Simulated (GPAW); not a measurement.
**Geometry or basis: what sets the conductance of 1,4-phenylene between two Ir chains**

Aim: the conductance of 1,4-phenylene between two Ir chains after relaxation, and whether geometry, basis or functional moves it most.

Calculated with GPAW 26.7.0; GPAW LCAO, PAW setups; relaxation of the junction within the symmetry of its start, lead ends held, in the first sound run; inputs show where later runs differ.

## Step 1: Starting point

The cell holds 26 atoms: 16 Ir, 6 C and 4 H. Its edges and angles: a = 10.798 Å, b = 9.000 Å, c = 41.510 Å, α = 90.0°, β = 90.0°, γ = 90.0°. Regions: left lead, 8 atoms (8 Ir); channel, 10 atoms (6 C and 4 H); right lead, 8 atoms (8 Ir). Vacuum lies along a and b. The structure is stacked along c, and the current runs across the ab planes.

## Step 2: Relaxation

Transmission follows bond lengths closely, so the atoms between the held lead ends are relaxed first, within whatever symmetry the start has.

Contents of run.py:

```python
import json
from ase import Atoms
from ase.constraints import FixAtoms
from ase.optimize import BFGS
from gpaw import GPAW, FermiDirac

device = Atoms(
    ['Ir', 'Ir', 'Ir', 'Ir', 'Ir', 'Ir', 'Ir', 'Ir', 'C', 'H', 'H', 'C', 'C', 'C', 'C', 'H', 'H', 'C', 'Ir', 'Ir', 'Ir', 'Ir', 'Ir', 'Ir', 'Ir', 'Ir'],
    positions=[
        [5.39909, 4.50000, 1.15000],
        [5.39909, 4.50000, 3.45000],
        [5.39909, 4.50000, 5.75000],
        [5.39909, 4.50000, 8.05000],
        [5.39909, 4.50000, 10.35000],
        [5.39909, 4.50000, 12.65000],
        [5.39909, 4.50000, 14.95000],
        [5.39909, 4.50000, 17.25000],
        [5.39909, 4.50000, 19.36000],
        [7.54818, 4.50000, 19.51405],
        [3.25000, 4.50000, 19.51405],
        [6.60705, 4.50000, 20.05741],
        [4.19114, 4.50000, 20.05741],
        [6.60705, 4.50000, 21.45224],
        [4.19114, 4.50000, 21.45224],
        [7.54818, 4.50000, 21.99560],
        [3.25000, 4.50000, 21.99560],
        [5.39909, 4.50000, 22.14965],
        [5.39909, 4.50000, 24.25965],
        [5.39909, 4.50000, 26.55965],
        [5.39909, 4.50000, 28.85965],
        [5.39909, 4.50000, 31.15965],
        [5.39909, 4.50000, 33.45965],
        [5.39909, 4.50000, 35.75965],
        [5.39909, 4.50000, 38.05965],
        [5.39909, 4.50000, 40.35965]],
    cell=[[10.79818, 0.0, 0.0], [0.0, 9.0, 0.0], [0.0, 0.0, 41.50965]],
    pbc=True)

device.set_constraint(FixAtoms([0, 1, 2, 3, 4, 5, 6, 19, 20, 21, 22, 23, 24, 25]))
device.calc = GPAW(mode='lcao', basis='dzp', xc='PBE', h=0.18,
                   kpts={'size': (1, 1, 2), 'gamma': True},
                   symmetry={'tolerance': 1e-3, 'extra_ids': [1, 1, 1, 1, 1, 1, 1, 0, 0, 0, 0, 0, 0, 0, 0, 0, 0, 0, 0, 1, 1, 1, 1, 1, 1, 1]},
                   occupations=FermiDirac(0.1), maxiter=250,
                   mixer=dict(beta=0.1, nmaxold=8, weight=100.0),
                   convergence=dict(density=0.0001), txt='relax.txt')
path = []
opt = BFGS(device, maxstep=0.15)
opt.attach(lambda: path.append((device.get_potential_energy(), device.positions.tolist(), device.get_forces().tolist())))
relaxed = bool(opt.run(fmax=0.05, steps=50))
json.dump(dict(relaxed=relaxed, path=path, positions=device.positions.tolist(), moments=device.get_magnetic_moments().tolist(),
               forces=device.get_forces(apply_constraint=False).tolist()), open('result.json', 'w'))
```

Run with:

```console
> OMP_NUM_THREADS=1 OPENBLAS_NUM_THREADS=1 python run.py
```

The program printed:

```text
Step          Energy          fmax
BFGS:    0     -140.474839        2.161161
BFGS:    1     -140.624049        0.841693
BFGS:    2     -140.678150        0.236402
BFGS:    3     -140.682536        0.137849
BFGS:    4     -140.686675        0.138205
BFGS:    5     -140.690723        0.074433
BFGS:    6     -140.691113        0.047940
```

Run time: 13 min. Hardware: 1 thread of Arm Neoverse V2, shared host; peak memory 2.2 GiB.

Relaxation path:

```
step  energy less that of the first step (eV)  largest force (eV/Å)
   1                                   0.0000                2.1612
   2                                  -0.1492                0.8417
   3                                  -0.2025                0.2364
   4                                  -0.2071                0.1378
   5                                  -0.2112                0.1382
   6                                  -0.2148                0.0744
   7                                  -0.2153                0.0479
```

The atoms that moved most (Å):

```
atom      dx     dy      dz  length
  C9   0.000  0.000  -0.050   0.050
 C18   0.000  0.000   0.050   0.050
 H11  -0.045  0.000  -0.005   0.045
 H17  -0.045  0.000   0.005   0.045
 H10   0.045  0.000  -0.005   0.045
 H16   0.045  0.000   0.005   0.045
Ir19   0.000  0.000  -0.033   0.033
 Ir8   0.000  0.000   0.033   0.033
```

The relaxation lowered the energy of the cell by 0.215 eV (energies extrapolated to zero smearing; the optimiser's log prints free energies). The largest force left on a free atom is 0.048 eV/Å.

## Step 3: Double-zeta polarised basis

Localised orbitals split the wire into layers that couple to their neighbours alone, which is what the Green's function method needs; double zeta with polarisation is the usual level for numbers.

This step: GPAW LCAO, PAW setups; Landauer transmission from Green's functions with principal layers (ASE), zero bias (GPAW 26.7.0).

Contents of run.py:

```python
import json
import numpy as np
from ase import Atoms
from ase.transport.calculators import TransportCalculator
from gpaw import GPAW, FermiDirac
from gpaw.lcao.tools import get_lcao_hamiltonian
from scipy.linalg import eigh

# The junction with lead layers at both ends, along the third cell vector
device = Atoms(
    ['Ir', 'Ir', 'Ir', 'Ir', 'Ir', 'Ir', 'Ir', 'Ir', 'C', 'H', 'H', 'C', 'C', 'C', 'C', 'H', 'H', 'C', 'Ir', 'Ir', 'Ir', 'Ir', 'Ir', 'Ir', 'Ir', 'Ir'],
    positions=[
        [5.39909, 4.50000, 1.15000],
        [5.39909, 4.50000, 3.45000],
        [5.39909, 4.50000, 5.75000],
        [5.39909, 4.50000, 8.05000],
        [5.39909, 4.50000, 10.35000],
        [5.39909, 4.50000, 12.65000],
        [5.39909, 4.50000, 14.95000],
        [5.39909, 4.50000, 17.28335],
        [5.39909, 4.50000, 19.31039],
        [7.59275, 4.50000, 19.50943],
        [3.20543, 4.50000, 19.50943],
        [6.62296, 4.50000, 20.05034],
        [4.17523, 4.50000, 20.05034],
        [6.62296, 4.50000, 21.45931],
        [4.17523, 4.50000, 21.45931],
        [7.59275, 4.50000, 22.00022],
        [3.20543, 4.50000, 22.00022],
        [5.39909, 4.50000, 22.19926],
        [5.39909, 4.50000, 24.22630],
        [5.39909, 4.50000, 26.55965],
        [5.39909, 4.50000, 28.85965],
        [5.39909, 4.50000, 31.15965],
        [5.39909, 4.50000, 33.45965],
        [5.39909, 4.50000, 35.75965],
        [5.39909, 4.50000, 38.05965],
        [5.39909, 4.50000, 40.35965]],
    cell=[[10.79818, 0.0, 0.0], [0.0, 9.0, 0.0], [0.0, 0.0, 41.50965]],
    pbc=True)

# One principal layer of the lead: the first 5 atoms of the device
lead = Atoms(
    ['Ir', 'Ir', 'Ir', 'Ir', 'Ir'],
    positions=[
        [5.39909, 4.50000, 1.15000],
        [5.39909, 4.50000, 3.45000],
        [5.39909, 4.50000, 5.75000],
        [5.39909, 4.50000, 8.05000],
        [5.39909, 4.50000, 10.35000]],
    cell=[[10.79818, 0.0, 0.0], [0.0, 9.0, 0.0], [0.0, 0.0, 11.5]],
    pbc=True)

settings = dict(mode='lcao', basis='dzp', xc='PBE', h=0.2,
                occupations=FermiDirac(0.1), maxiter=250,
                mixer=dict(beta=0.1, nmaxold=8, weight=100.0),
                convergence=dict(density=0.0001))
energies = np.arange(-2, 2 + 1e-9, 0.025)
eta = 0.0001
n1, n2 = 1, 1
# k and -k transmit alike, so half of the mesh across the current serves
mesh = [(i, j) for i in range(n1) for j in range(n2) if (i, j) <= (-i % n1, -j % n2)]
weights = np.array([1 if (i, j) == (-i % n1, -j % n2) else 2 for i, j in mesh]) / (n1 * n2)

# [... helper functions left out ...]
fermi_lead = ground_state(lead, (1, 1, 10), 'lead.txt')
fermi_device = ground_state(device, (1, 1, 2), 'device.txt')
# [... loop over the mesh left out, but for ...]
        # Shift the lead onto the potential of the device's first layer
        shift = ((H[:, 0, 0] - H0[:, 0, 0]) / S0[0, 0]).real.mean()
# [...]
kT = 8.617333e-5 * 300
bias = [0.1, 0.2, 0.5, 1.0, 1.5, 2.0]
# [... integrals and printing left out ...]
```

The program printed:

```text
basis functions: device 530, principal layer 135
Fermi level: lead -4.1327 eV, device -4.0428 eV; lead shifted by 0.0000 eV
largest coupling past the next layer 1.48e-06 eV, largest misfit of the first layer 0.096 eV
  E-E_F (eV)   T (one spin)  channels
    -2.000    1.1544e+00    4.0000
    -1.975    1.1435e+00    4.0000
    -1.950    1.1327e+00    4.0000
    -1.925    1.1219e+00    4.0000
    -1.900    1.1112e+00    4.0000
    -1.875    1.1006e+00    4.0000
    -1.850    1.0899e+00    4.0000
    -1.825    1.0794e+00    4.0000
    -1.800    1.0690e+00    4.0000
    -1.775    1.0587e+00    4.0000
    -1.750    1.0485e+00    4.0000
    -1.725    1.0386e+00    4.0000
    -1.700    1.0287e+00    4.0000
    -1.675    1.0189e+00    4.0000
    -1.650    1.0094e+00    4.0000
    -1.625    9.9998e-01    4.0000
[...]
1.825    1.0143e-01    3.0000
     1.850    8.2649e-02    3.0000
     1.875    6.2084e-02    3.0000
     1.900    3.9445e-02    3.0000
     1.925    1.4403e-02    3.0000
     1.950    3.2361e-03    1.0000
     1.975    3.0825e-03    1.0000
     2.000    2.9348e-03    1.0000
conductance at 300 K: 0.80588 G0 a cell; thermopower 3.584 uV/K
current from the zero-bias T(E) at 0.1 V: 6.2334 uA
current from the zero-bias T(E) at 0.2 V: 12.411 uA
current from the zero-bias T(E) at 0.5 V: 30.344 uA
current from the zero-bias T(E) at 1.0 V: 57.775 uA
current from the zero-bias T(E) at 1.5 V: 82.856 uA
current from the zero-bias T(E) at 2.0 V: 106.63 uA
```

It took 4.4 min on 1 thread; peak memory 1.7 GiB.

Numbers from this step:

```
conductance                                             : 0.8059 G₀
largest coupling past the next principal layer          : 1.48e-6 eV
largest misfit of the first principal layer             : 0.09588 eV
shift that aligns the lead                              : 4.84e-5 eV
basis functions of the junction                         : 530
basis functions of a principal layer                    : 135
transmission at the Fermi level (one spin)              : 0.8102
open channels of the lead at the Fermi level (one spin) : 6
```

One spin. Table of transmission, zone mean by energy, zero at the Fermi level:

```
energy (eV)  transmission, zone mean
     -2.000                     1.15
     -1.800                     1.07
     -1.600                    0.991
     -1.400                    0.925
     -1.200                    0.879
     -1.000                    0.831
     -0.800                    0.780
     -0.600                    0.752
     -0.400                    0.760
     -0.200                    0.808
     -0.125                    0.837
      0.000                    0.810
      0.200                    0.722
      0.400                    0.639
      0.600                    0.546
      0.800                    0.465
      1.000                    0.381
      1.200                    0.336
      1.400                    0.286
      1.600                    0.220
      1.800                    0.119
      2.000                  0.00293
```

Crossings of the lead's bands, unfolded to its shortest repeat. Open channels, zone mean against energy, zero at the Fermi level:

energy (eV), open channels, zone mean and a bar from the least value:
```
   -2.000       4.00 ##################
   -1.900       4.00 ##################
   -1.800       4.00 ##################
   -1.700       4.00 ##################
   -1.600       4.00 ##################
   -1.500       4.00 ##################
   -1.400       4.00 ##################
   -1.300       6.00 ##############################
   -1.200       6.00 ##############################
   -1.100       6.00 ##############################
   -1.000       6.00 ##############################
   -0.900       6.00 ##############################
   -0.800       6.00 ##############################
   -0.700       6.00 ##############################
   -0.600       6.00 ##############################
   -0.500       6.00 ##############################
   -0.400       6.00 ##############################
   -0.300       6.00 ##############################
   -0.200       6.00 ##############################
   -0.100       6.00 ##############################
    0.000       6.00 ##############################
    0.100       4.00 ##################
    0.200       4.00 ##################
    0.300       4.00 ##################
    0.400       4.00 ##################
    0.500       4.00 ##################
    0.600       4.00 ##################
    0.700       4.00 ##################
    0.800       4.00 ##################
    0.900       3.00 ############
    1.000       3.00 ############
    1.100       3.00 ############
    1.200       3.00 ############
    1.300       3.00 ############
    1.400       3.00 ############
    1.500       3.00 ############
    1.600       3.00 ############
    1.700       3.00 ############
    1.800       3.00 ############
    1.900       3.00 ############
    2.000       1.00
```

Not self-consistent under bias; the bias window is split evenly. Table of current through one cell, from the zero-bias transmission by bias:

```
bias (V)  current through one cell, from the zero-bias transmission (μA)
   0.100                                                            6.23
   0.200                                                            12.4
   0.500                                                            30.3
   1.000                                                            57.8
   1.500                                                            82.9
   2.000                                                             107
```

The transmission of the three most open eigenchannels by energy, zero at the Fermi level:

```
energy (eV)  channel 1  channel 2  channel 3
     -2.000      0.942      0.212     6.5e-6
     -1.800      0.876      0.192     2.4e-4
     -1.600      0.813      0.177     4.7e-4
     -1.400      0.764      0.160     6.0e-4
     -1.200      0.719      0.157    0.00120
     -1.000      0.669      0.158    0.00177
     -0.800      0.618      0.155    0.00251
     -0.600      0.583      0.159    0.00434
     -0.400      0.574      0.170    0.00850
     -0.200      0.582      0.188     0.0269
      0.000      0.585      0.200     0.0166
      0.200      0.560      0.156    0.00463
      0.400      0.506      0.128    0.00460
      0.600      0.443     0.0982    0.00443
      0.800      0.392     0.0690    0.00439
      1.000      0.353     0.0232    0.00445
      1.200      0.318     0.0139    0.00447
      1.400      0.273    0.00916    0.00423
      1.600      0.210    0.00624    0.00356
      1.800      0.112    0.00430    0.00210
      2.000    0.00293     1.2e-9    4.2e-11
```

Couplings past the next layer reach 1.5e-6 eV, small enough to drop; the matrix elements of the cell's first layer differ from the bulk lead's by up to 0.096 eV. That layer keeps its own values in the calculation, and only beyond it is the lead taken as perfect. The Fermi levels of lead and junction count from different zeros of potential, one for each periodic cell; with both set to zero, the small remaining shift is what aligns them. Without spin-orbit coupling, which is large for these atoms, channel counts and T are those of the scalar-relativistic bands. By hand: G = 0.8059 × 77.48 μS = 62.4 μS, a resistance of 16.0 kΩ; at 0.1 V a linear junction would pass 6.24 μA, and the integral over the bias window gives 6.23 μA.

(Part 1 of 3 ends here.)

[Logs are printed without paths, hosts, clocks, repeated set-up lines and the standing remarks that a program may print on its own settings, such as how far it seeks lower states.]

[Hosts, paths, dates, database ids (printed as entryN), source tags and the programs' standing remarks are cut or masked in the printed files.]
